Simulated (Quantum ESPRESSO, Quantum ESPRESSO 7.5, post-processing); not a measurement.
**Li2S (antifluorite type): gap and tunnelling decay against the lattice constant**

Wanted: energy, gap and decay constants of Li2S (antifluorite type) over a range of lattice constants.

Calculated with Quantum ESPRESSO 7.5; plane-wave DFT, PBE, GBRV ultrasoft pseudopotentials.

Most raw output is cut from this account.

## (1) The starting structure

Symmetry: Fm-3m, No. 225, cubic system. Conventional cell: a = 5.377 Å, b = 5.377 Å, c = 5.377 Å, α = 90.00°, β = 90.00°, γ = 90.00°. Nearest to S lie 8 Li at 2.33 Å. Nearest to Li lie 4 S at 2.33 Å. Farther neighbours and most contacts between anions are not listed.

Structure file:

```cif
data_structure
_symmetry_space_group_name_H-M 'Fm-3m'
_symmetry_Int_Tables_number 225
_cell_length_a 5.3770
_cell_length_b 5.3770
_cell_length_c 5.3770
_cell_angle_alpha 90.000
_cell_angle_beta 90.000
_cell_angle_gamma 90.000
_cell_volume 155.46
loop_
_atom_site_label
_atom_site_type_symbol
_atom_site_symmetry_multiplicity
_atom_site_Wyckoff_symbol
_atom_site_fract_x
_atom_site_fract_y
_atom_site_fract_z
_atom_site_occupancy
S1 S 4 a 0.00000 0.00000 0.00000 1
Li1 Li 8 c 0.75000 0.75000 0.25000 1
```

## (2) Self-consistent run, a = 5.377 Å

pwcond needs a cell whose third axis lies along the current and stands perpendicular to the other two.

Input file a0.scf.in:

```
&control
  prefix = 'a0.scf'
  outdir = './out'
  pseudo_dir = './pseudo'
  calculation = 'scf'
  tprnfor = .true.
/
&system
  ibrav = 0
  nat = 6
  ntyp = 2
  ecutwfc = 40
  ecutrho = 200
  occupations = 'fixed'
  nbnd = 16
/
&electrons
  conv_thr = 1e-09
  mixing_beta = 0.6
  electron_maxstep = 120
/
ATOMIC_SPECIES
  S   32.0600  s_pbe_v1.4.uspp.F.UPF
  Li  6.9400  li_pbe_v1.4.uspp.F.UPF
CELL_PARAMETERS angstrom
  3.80211316244007 0.00000000000000 0.00000000000000
  0.00000000000000 3.80211316244007 0.00000000000000
  0.00000000000000 0.00000000000000 5.37700000000000
ATOMIC_POSITIONS crystal
  S   0.000000000000 0.000000000000 0.000000000000
  Li  0.500000000000 0.000000000000 0.250000000000
  Li  0.000000000000 0.500000000000 0.250000000000
  S   0.500000000000 0.500000000000 0.500000000000
  Li  0.500000000000 0.000000000000 0.750000000000
  Li  0.000000000000 0.500000000000 0.750000000000
K_POINTS automatic
  6 6 6 0 0 0
```

Started as:

```sh
OMP_NUM_THREADS=1 mpirun -n 4 pw.x -nk 4 -in a0.scf.in > a0.scf.out
```

Run time: 7.4 s. Hardware: 4 MPI ranks of Intel Xeon Platinum 8488C (Sapphire Rapids), shared host; peak memory 0.35 GiB; 28 s of CPU time.

Numbers from this step:

```
free energy                          : -1451.0706 eV
valence top, on the run's zero       : 3.608 eV
conduction bottom, on the run's zero : 6.836 eV
gap by band count                    : 3.228 eV
```

## (3) Complex bands with pwcond.x, a = 5.377 Å

ikind = 0 solves one period of the crystal for all kz, real and complex, at each energy and k across. ewind and epsproj trim the two-dimensional plane-wave basis; nz1 sets the subslabs.

Input file a0.cbs.in:

```
&inputcond
  outdir = './out'
  prefixl = 'a0.scf'
  band_file = 'a0.cbs'
  ikind = 0
  ewind = 4.0
  epsproj = 1e-05
  nz1 = 7
  energy0 = 7.02
  denergy = -0.27
/
3
  0.00000000 0.00000000 1.00000000
  0.50000000 0.00000000 1.00000000
  0.50000000 0.50000000 1.00000000
31
```

Started as:

```sh
OMP_NUM_THREADS=1 mpirun -n 4 pwcond.x -in a0.cbs.in > a0.cbs.out
```

The job ended after 57 s (4 MPI ranks; peak memory 0.29 GiB; 3.8 min of CPU time).

Read from the output:

* peak of the smallest κ at the zone centre: 0.363 Å⁻¹
* energy of the peak at the zone centre: 2.16 eV
* peak of the smallest κ at (1/2, 0): 0.523 Å⁻¹

K across = (0, 0) in the cell's reciprocal vectors; values within 0.0025 1/Å of each other count once, columns are sorted by size at each energy, a dash where no further value was kept. The Im kz of the slowest decaying states by energy, zero at the highest filled level of the SCF mesh:

```tsv
energy (eV)	decay 1 (Å⁻¹)	decay 2 (Å⁻¹)	decay 3 (Å⁻¹)
-1.08	0.766	1.41	1.72
-0.81	0.744	1.39	1.70
-0.54	0.721	1.37	1.68
-0.27	0.697	1.35	1.66
0.00	0.01	0.016	0.672
0.27	0.179	0.226	0.646
0.54	0.241	0.305	0.618
0.81	0.283	0.358	0.589
1.08	0.312	0.395	0.558
1.35	0.333	0.423	0.524
1.62	0.348	0.443	0.487
1.89	0.358	0.446	0.458
2.16	0.363	0.401	0.468
2.43	0.348	0.365	0.474
2.70	0.285	0.363	0.477
2.97	0.2	0.358	0.476
3.24	0.349	0.471	1.00
3.51	0.337	0.464	0.969
3.78	0.321	0.454	0.93
4.05	0.3	0.44	0.887
4.32	0.273	0.423	0.841
4.59	0.238	0.402	0.791
4.86	0.188	0.376	0.734
5.13	0.1	0.345	0.67
5.40	0.307	0.594	1.16
5.67	0.259	0.501	1.13
5.94	0.099	0.193	0.375
6.21	0.072	0.141	0.149
6.48	0.177	1.05	1.21
6.75	0.193	1.03	1.18
7.02	0.202	0.999	1.14
```

K across = (1/2, 0) in the cell's reciprocal vectors; values within 0.0025 1/Å of each other count once, columns are sorted by size at each energy, a dash where no further value was kept. The Im kz of the slowest decaying states by energy, zero at the highest filled level of the SCF mesh:

```tsv
energy (eV)	decay 1 (Å⁻¹)	decay 2 (Å⁻¹)	decay 3 (Å⁻¹)
-1.08	0.672	1.59	1.66
-0.81	0.443	1.57	1.65
-0.27	0.241	0.603	1.52
0.00	0.305	0.675	1.49
0.54	0.388	0.735	1.43
0.81	0.418	0.748	1.40
1.35	0.462	0.753	1.34
1.62	0.478	0.75	1.30
1.89	0.492	0.743	1.27
2.43	0.511	0.721	1.19
2.70	0.517	0.706	1.15
3.24	0.523	0.67	1.07
3.51	0.523	0.649	1.03
4.05	0.516	0.6	0.929
4.32	0.509	0.572	0.877
4.59	0.5	0.541	0.821
5.13	0.469	0.693	1.37
5.40	0.426	0.449	0.619
5.94	0.32	0.386	0.418
6.21	0.235	0.248	0.34
6.75	0.193	1.29	1.70
7.02	0.283	1.28	1.68
```

K across = (1/2, 1/2) in the cell's reciprocal vectors; values within 0.0025 1/Å of each other count once, columns are sorted by size at each energy, a dash where no further value was kept. The Im kz of the slowest decaying states by energy, zero at the highest filled level of the SCF mesh:

```tsv
energy (eV)	decay 1 (Å⁻¹)	decay 2 (Å⁻¹)	decay 3 (Å⁻¹)
-1.08	0.328	0.561	1.68
-0.81	0.355	0.622	1.67
-0.54	0.371	0.666	1.66
-0.27	0.381	0.698	1.66
0.00	0.384	0.723	1.65
0.27	0.384	0.741	1.64
0.54	0.379	0.754	1.63
0.81	0.371	0.763	1.62
1.08	0.36	0.768	1.60
1.35	0.345	0.77	1.59
1.62	0.326	0.769	1.58
1.89	0.304	0.766	1.57
2.16	0.277	0.761	1.56
2.43	0.244	0.753	1.54
2.70	0.202	0.744	1.53
2.97	0.143	0.733	1.52
3.24	0.72	1.50	1.77
3.51	0.705	1.49	1.75
3.78	0.688	1.47	1.73
4.05	0.67	1.45	1.71
4.32	0.65	1.44	1.69
4.59	0.627	1.42	1.66
4.86	0.603	1.40	1.64
5.13	0.577	1.38	1.62
5.40	0.547	1.36	1.59
5.67	0.515	1.34	1.57
5.94	0.075	0.48	1.31
6.21	0.098	0.44	1.29
6.48	0.109	0.395	1.27
6.75	0.112	0.342	1.24
7.02	0.108	0.278	1.22
```

## (4) SCF with pw.x, a = 5.548 Å

a1.scf.in, as its differences from the input of step 2:

```diff
@@ -1,3 +1,3 @@
 &control
-  prefix = 'a0.scf'
+  prefix = 'a1.scf'
   outdir = './out'
@@ -25,5 +25,5 @@
 CELL_PARAMETERS angstrom
-  3.80211316244007 0.00000000000000 0.00000000000000
-  0.00000000000000 3.80211316244007 0.00000000000000
-  0.00000000000000 0.00000000000000 5.37700000000000
+  3.92302842202297 0.00000000000000 0.00000000000000
+  0.00000000000000 3.92302842202297 0.00000000000000
+  0.00000000000000 0.00000000000000 5.54800000000000
 ATOMIC_POSITIONS crystal
```

Started as:

```sh
OMP_NUM_THREADS=1 mpirun -n 4 pw.x -nk 4 -in a1.scf.in > a1.scf.out
```

The job ended after 7.7 s (4 MPI ranks; peak memory 0.36 GiB).

Numbers from this step:

```
free energy                          : -1451.3994 eV
valence top, on the run's zero       : 2.851 eV
conduction bottom, on the run's zero : 6.182 eV
gap by band count                    : 3.331 eV
```

## (5) Complex bands with pwcond.x, a = 5.548 Å

a1.cbs.in, as its differences from the input of step 3:

```diff
@@ -2,4 +2,4 @@
   outdir = './out'
-  prefixl = 'a0.scf'
-  band_file = 'a0.cbs'
+  prefixl = 'a1.scf'
+  band_file = 'a1.cbs'
   ikind = 0
```

Started as:

```sh
OMP_NUM_THREADS=1 mpirun -n 4 pwcond.x -in a1.cbs.in > a1.cbs.out
```

Run time: 62 s. Hardware: 4 MPI ranks; peak memory 0.3 GiB; 4.1 min of CPU time.

Numbers from this step:

- peak of the smallest κ at the zone centre: 0.345 Å⁻¹
- peak of the smallest κ at (1/2, 0): 0.518 Å⁻¹

K across = (0, 0) in the cell's reciprocal vectors; values within 0.0025 1/Å of each other count once, columns are sorted by size at each energy, a dash where no further value was kept. Table of Im kz of the slowest decaying states by energy, zero at the highest filled level of the SCF mesh:

```tsv
energy (eV)	decay 1 (Å⁻¹)	decay 2 (Å⁻¹)	decay 3 (Å⁻¹)
-1.08	0.768	1.44	1.69
-0.81	0.747	1.42	1.67
-0.27	0.703	1.38	1.62
0.00	0.014	0.68	1.35
0.54	0.238	0.32	0.628
0.81	0.278	0.374	0.6
1.35	0.323	0.441	0.538
1.62	0.336	0.462	0.503
1.89	0.342	0.464	0.477
2.43	0.343	0.372	0.493
2.70	0.313	0.337	0.495
3.24	0.121	0.313	0.489
3.51	0.294	0.482	0.998
4.05	0.234	0.457	0.917
4.32	0.185	0.439	0.871
4.59	0.1	0.417	0.821
5.13	0.358	0.699	1.14
5.40	0.053	0.318	0.622
5.94	0.172	0.2	0.395
6.21	0.073	0.146	0.194
6.75	0.213	0.975	1.15
7.02	0.215	0.948	1.11
```

## (6) Ground state, a = 5.72 Å

a2.scf.in, as its differences from the input of step 4:

```diff
@@ -1,3 +1,3 @@
 &control
-  prefix = 'a1.scf'
+  prefix = 'a2.scf'
   outdir = './out'
@@ -25,5 +25,5 @@
 CELL_PARAMETERS angstrom
-  3.92302842202297 0.00000000000000 0.00000000000000
-  0.00000000000000 3.92302842202297 0.00000000000000
-  0.00000000000000 0.00000000000000 5.54800000000000
+  4.04465078838705 0.00000000000000 0.00000000000000
+  0.00000000000000 4.04465078838705 0.00000000000000
+  0.00000000000000 0.00000000000000 5.72000000000000
 ATOMIC_POSITIONS crystal
```

Started as:

```sh
OMP_NUM_THREADS=1 mpirun -n 4 pw.x -nk 4 -in a2.scf.in > a2.scf.out
```

Elapsed: 7.7 s, on 4 MPI ranks; peak memory 0.38 GiB.

Read from the output:

| Property | Result |
| --- | --- |
| free energy | -1451.4859 eV |
| valence top, on the run's zero | 2.190 eV |
| conduction bottom, on the run's zero | 5.590 eV |
| gap by band count | 3.400 eV |

The run needed 9 iterations to bring the estimated error under 1e-09 Ry.

## (7) Complex band structure, a = 5.72 Å

a2.cbs.in, as its differences from the input of step 5:

```diff
@@ -2,4 +2,4 @@
   outdir = './out'
-  prefixl = 'a1.scf'
-  band_file = 'a1.cbs'
+  prefixl = 'a2.scf'
+  band_file = 'a2.cbs'
   ikind = 0
```

Started as:

```sh
OMP_NUM_THREADS=1 mpirun -n 4 pwcond.x -in a2.cbs.in > a2.cbs.out
```

The job ended after 70 s (4 MPI ranks; peak memory 0.31 GiB; 4.7 min of CPU time).

Read from the output:

| Item | Value |
| --- | --- |
| peak of the smallest κ at the zone centre | 0.326 Å⁻¹ |
| energy of the peak at the zone centre | 1.89 eV |
| peak of the smallest κ at (1/2, 0) | 0.51 Å⁻¹ |

K across = (0, 0) in the cell's reciprocal vectors; values within 0.0025 1/Å of each other count once, columns are sorted by size at each energy, a dash where no further value was kept. Table of Im kz of the slowest decaying states by energy, zero at the highest filled level of the SCF mesh:

```tsv
energy (eV)	decay 1 (Å⁻¹)	decay 2 (Å⁻¹)	decay 3 (Å⁻¹)
-1.08	0.767	1.46	1.66
-0.81	0.748	1.44	1.64
-0.54	0.728	1.42	1.61
-0.27	0.707	1.4	1.59
0.00	0.015	0.684	1.38
0.27	0.176	0.249	0.661
0.54	0.235	0.334	0.635
0.81	0.272	0.39	0.608
1.08	0.297	0.429	0.579
1.35	0.313	0.458	0.548
1.62	0.322	0.479	0.515
1.89	0.326	0.477	0.494
2.16	0.324	0.436	0.504
2.43	0.318	0.389	0.51
2.70	0.307	0.333	0.512
3.24	0.162	0.268	0.505
3.51	0.237	0.497	1.03
3.78	0.194	0.486	0.987
4.05	0.123	0.47	0.945
4.32	0.452	0.899	1.17
4.59	0.429	0.848	1.14
4.86	0.4	0.79	1.12
5.13	0.098	0.366	0.724
5.40	0.156	0.324	0.644
5.67	0.187	0.271	0.543
5.94	0.197	0.206	0.4
6.21	0.033	0.068	0.217
6.48	0.222	0.952	1.15
6.75	0.222	0.925	1.12
7.02	0.218	0.897	1.08
```

K across = (1/2, 0) in the cell's reciprocal vectors; values within 0.0025 1/Å of each other count once, columns are sorted by size at each energy, a dash where no further value was kept. The Im kz of the slowest decaying states by energy, zero at the highest filled level of the SCF mesh:

```tsv
energy (eV)	decay 1 (Å⁻¹)	decay 2 (Å⁻¹)	decay 3 (Å⁻¹)
-1.08	0.776	1.51	1.69
-0.81	0.64	1.48	1.68
-0.27	0.199	0.563	1.42
0.00	0.282	0.668	1.39
0.54	0.379	0.744	1.33
0.81	0.412	0.759	1.29
1.35	0.458	0.766	1.23
1.62	0.475	0.762	1.19
1.89	0.488	0.755	1.15
2.43	0.505	0.732	1.07
2.70	0.509	0.717	1.03
3.24	0.509	0.679	0.942
3.51	0.504	0.658	0.895
4.05	0.484	0.607	0.795
4.32	0.468	0.578	0.741
4.59	0.447	0.546	0.684
5.13	0.384	0.471	0.553
5.40	0.336	0.427	0.474
5.94	0.147	0.231	0.316
6.21	0.239	1.37	1.60
6.75	0.041	0.172	1.34
7.02	0.18	0.229	1.33
```

K across = (1/2, 1/2) in the cell's reciprocal vectors; values within 0.0025 1/Å of each other count once, columns are sorted by size at each energy, a dash where no further value was kept. Table of Im kz of the slowest decaying states by energy, zero at the highest filled level of the SCF mesh:

```tsv
energy (eV)	decay 1 (Å⁻¹)	decay 2 (Å⁻¹)	decay 3 (Å⁻¹)
-1.08	0.271	0.379	1.7
-0.81	0.332	0.483	1.69
-0.27	0.385	0.597	1.66
0.00	0.395	0.631	1.65
0.54	0.398	0.675	1.62
0.81	0.393	0.687	1.61
1.35	0.37	0.7	1.58
1.62	0.354	0.702	1.56
1.89	0.333	0.7	1.54
2.43	0.278	0.69	1.51
2.70	0.24	0.681	1.49
3.24	0.119	0.657	1.45
3.51	0.642	1.43	1.67
4.05	0.606	1.39	1.62
4.32	0.585	1.36	1.60
4.59	0.561	1.34	1.57
5.13	0.505	1.29	1.52
5.40	0.473	1.26	1.5
5.94	0.092	0.394	1.21
6.21	0.101	0.344	1.18
6.75	0.089	0.205	1.12
7.02	0.04	0.066	1.08
```

## (8) Self-consistent run, a = 5.892 Å

a3.scf.in, as its differences from the input of step 6:

```diff
@@ -1,3 +1,3 @@
 &control
-  prefix = 'a2.scf'
+  prefix = 'a3.scf'
   outdir = './out'
@@ -25,5 +25,5 @@
 CELL_PARAMETERS angstrom
-  4.04465078838705 0.00000000000000 0.00000000000000
-  0.00000000000000 4.04465078838705 0.00000000000000
-  0.00000000000000 0.00000000000000 5.72000000000000
+  4.16627315475114 0.00000000000000 0.00000000000000
+  0.00000000000000 4.16627315475114 0.00000000000000
+  0.00000000000000 0.00000000000000 5.89200000000000
 ATOMIC_POSITIONS crystal
```

Started as:

```sh
OMP_NUM_THREADS=1 mpirun -n 4 pw.x -nk 4 -in a3.scf.in > a3.scf.out
```

Run time: 9.2 s. Hardware: 4 MPI ranks; peak memory 0.4 GiB; 35 s of CPU time.

Numbers from this step:

* free energy: -1451.3830 eV
* valence top, on the run's zero: 1.616 eV
* conduction bottom, on the run's zero: 5.055 eV
* gap by band count: 3.439 eV

## (9) Complex band structure, a = 5.892 Å

a3.cbs.in, as its differences from the input of step 7:

```diff
@@ -2,4 +2,4 @@
   outdir = './out'
-  prefixl = 'a2.scf'
-  band_file = 'a2.cbs'
+  prefixl = 'a3.scf'
+  band_file = 'a3.cbs'
   ikind = 0
```

Started as:

```sh
OMP_NUM_THREADS=1 mpirun -n 4 pwcond.x -in a3.cbs.in > a3.cbs.out
```

The job ended after 71 s (4 MPI ranks; peak memory 0.31 GiB).

Numbers from this step:

* peak of the smallest κ at the zone centre: 0.308 Å⁻¹
* energy of the peak at the zone centre: 1.62 eV
* peak of the smallest κ at (1/2, 0): 0.501 Å⁻¹

K across = (0, 0) in the cell's reciprocal vectors; values within 0.0025 1/Å of each other count once, columns are sorted by size at each energy, a dash where no further value was kept. Im kz of the slowest decaying states against energy, zero at the highest filled level of the SCF mesh:

```tsv
energy (eV)	decay 1 (Å⁻¹)	decay 2 (Å⁻¹)	decay 3 (Å⁻¹)
-1.08	0.764	1.48	1.63
-0.81	0.746	1.46	1.61
-0.27	0.708	1.42	1.56
0.00	0.015	0.686	1.40
0.54	0.232	0.348	0.64
0.81	0.267	0.405	0.614
1.35	0.302	0.474	0.556
1.62	0.308	0.495	0.523
1.89	0.307	0.487	0.51
2.43	0.29	0.4	0.526
2.70	0.272	0.346	0.527
3.24	0.185	0.21	0.519
3.51	0.155	0.51	1.05
4.05	0.482	0.972	1.15
4.32	0.462	0.926	1.13
4.59	0.437	0.874	1.10
5.13	0.169	0.371	0.746
5.40	0.198	0.325	0.662
5.94	0.182	0.226	0.388
6.21	0.229	0.93	1.15
6.75	0.222	0.874	1.08
7.02	0.212	0.388	0.847
```

## (10) SCF with pw.x, a = 6.063 Å

a4.scf.in, as its differences from the input of step 8:

```diff
@@ -1,3 +1,3 @@
 &control
-  prefix = 'a3.scf'
+  prefix = 'a4.scf'
   outdir = './out'
@@ -25,5 +25,5 @@
 CELL_PARAMETERS angstrom
-  4.16627315475114 0.00000000000000 0.00000000000000
-  0.00000000000000 4.16627315475114 0.00000000000000
-  0.00000000000000 0.00000000000000 5.89200000000000
+  4.28718841433404 0.00000000000000 0.00000000000000
+  0.00000000000000 4.28718841433404 0.00000000000000
+  0.00000000000000 0.00000000000000 6.06300000000000
 ATOMIC_POSITIONS crystal
```

Started as:

```sh
OMP_NUM_THREADS=1 mpirun -n 4 pw.x -nk 4 -in a4.scf.in > a4.scf.out
```

The job ended after 11 s (4 MPI ranks; peak memory 0.42 GiB).

This step gave:

- free energy: -1451.1365 eV
- valence top, on the run's zero: 1.119 eV
- conduction bottom, on the run's zero: 4.514 eV
- gap by band count: 3.396 eV

## (11) Complex bands with pwcond.x, a = 6.063 Å

a4.cbs.in, as its differences from the input of step 9:

```diff
@@ -2,4 +2,4 @@
   outdir = './out'
-  prefixl = 'a3.scf'
-  band_file = 'a3.cbs'
+  prefixl = 'a4.scf'
+  band_file = 'a4.cbs'
   ikind = 0
```

Started as:

```sh
OMP_NUM_THREADS=1 mpirun -n 4 pwcond.x -in a4.cbs.in > a4.cbs.out
```

The job ended after 79 s (4 MPI ranks; peak memory 0.32 GiB; 5.2 min of CPU time).

Read from the output:

| Item | Value |
| --- | --- |
| peak of the smallest κ at the zone centre | 0.292 Å⁻¹ |
| peak of the smallest κ at (1/2, 0) | 0.49 Å⁻¹ |

K across = (0, 0) in the cell's reciprocal vectors; values within 0.0025 1/Å of each other count once, columns are sorted by size at each energy, a dash where no further value was kept. The Im kz of the slowest decaying states by energy, zero at the highest filled level of the SCF mesh:

```tsv
energy (eV)	decay 1 (Å⁻¹)	decay 2 (Å⁻¹)	decay 3 (Å⁻¹)
-1.08	0.758	1.5	1.60
-0.81	0.743	1.48	1.58
-0.54	0.725	1.46	1.55
-0.27	0.707	1.44	1.53
0.00	0.015	0.687	1.42
0.27	0.173	0.271	0.665
0.54	0.228	0.361	0.642
0.81	0.261	0.419	0.617
1.08	0.28	0.46	0.59
1.35	0.289	0.489	0.56
1.62	0.292	0.51	0.528
1.89	0.287	0.493	0.525
2.16	0.275	0.453	0.534
2.43	0.257	0.408	0.539
2.70	0.229	0.355	0.54
2.97	0.188	0.289	0.538
3.24	0.119	0.196	0.532
3.51	0.522	1.08	1.17
3.78	0.508	1.04	1.14
4.05	0.491	1.00	1.11
4.32	0.47	0.954	1.08
4.59	0.125	0.443	0.902
4.86	0.177	0.411	0.842
5.13	0.206	0.371	0.77
5.40	0.223	0.321	0.68
5.67	0.232	0.255	0.557
5.94	0.153	0.235	0.35
6.21	0.233	0.881	1.12
6.48	0.227	0.853	1.09
6.75	0.215	0.417	0.825
7.02	0.197	0.597	0.797
```

## (12) The series side by side

Energy, gap and decay by lattice constant:

```tsv
a (Å)	energy over the lowest (eV a cell)	gap on the mesh (eV)	slowest κ at mid-gap (1/Å)	at k across	peak of κ at the zone centre (1/Å)
5.377	0.415	3.23	0.326	(1/2, 1/2)	0.363
5.548	0.086	3.33	0.337	the zone centre	0.345
5.720	0.000	3.40	0.323	the zone centre	0.326
5.892	0.103	3.44	0.308	the zone centre	0.308
6.063	0.349	3.40	0.291	the zone centre	0.292
```

## (13) The arithmetic

Through 10 Å of barrier T ∝ exp(−2κd) is exp(−20 × 0.326) = 0.0015 at a = 5.377 Å and exp(−20 × 0.291) = 0.003 at 6.063 Å, interfaces aside.

## (14) Summary of results

```yaml
lattice_constant_of_least_energy: 5.705 Å
at_a_5p377_a_gap_slowest_decay_at_mid_gap: 3.23 eV, 0.326 1/Å
at_a_5p548_a_gap_slowest_decay_at_mid_gap: 3.33 eV, 0.337 1/Å
at_a_5p720_a_gap_slowest_decay_at_mid_gap: 3.40 eV, 0.323 1/Å
at_a_5p892_a_gap_slowest_decay_at_mid_gap: 3.44 eV, 0.308 1/Å
at_a_6p063_a_gap_slowest_decay_at_mid_gap: 3.40 eV, 0.291 1/Å
```

At a = 5.720 Å, the point nearest the energy minimum, the gap is 3.40 eV and the slowest state decays with κ = 0.323 1/Å at mid-gap (PBE, GBRV ultrasoft). A third-order Birch-Murnaghan fit puts the least energy at a = 5.705 Å. As the lattice grows from 5.38 to 6.06 Å the gap changes direction (3.23 to 3.40 eV) and the slowest decay at mid-gap changes direction (0.326 to 0.291 1/Å). The slowest decay moves between points: (1/2, 1/2) at 5.38 Å, the zone centre at 5.55 Å, the zone centre at 5.72 Å, the zone centre at 5.89 Å and the zone centre at 6.06 Å. In a two-band model κ at mid-gap is 0.5123 √(m* E_g/4) with m* in electron masses; the values here ask for m* of 0.38 to 0.52, while κ/E_g runs from 0.086 to 0.101 1/(Å eV). κ at mid-gap is interpolated between grid points. Where the gap is indirect this mass is a fitting number, not a band mass. The structure type is imposed. Only three points across the current were solved, and the gap is that of the SCF mesh. A semilocal gap is too small, and so are decay constants deep inside it.

[Logs are printed without paths, hosts, clocks, repeated set-up lines and the standing remarks that a program may print on its own settings, such as how far it seeks lower states.]

[Hosts, paths, dates, database ids (printed as entryN), source tags and the programs' standing remarks are cut or masked in the printed files.]

[Maps of the electrostatic potential energy from the unnamed code leave out the sawtooth potential of an applied field or a dipole correction, so their vacuum need not be flat; planar profiles and work functions include it.]
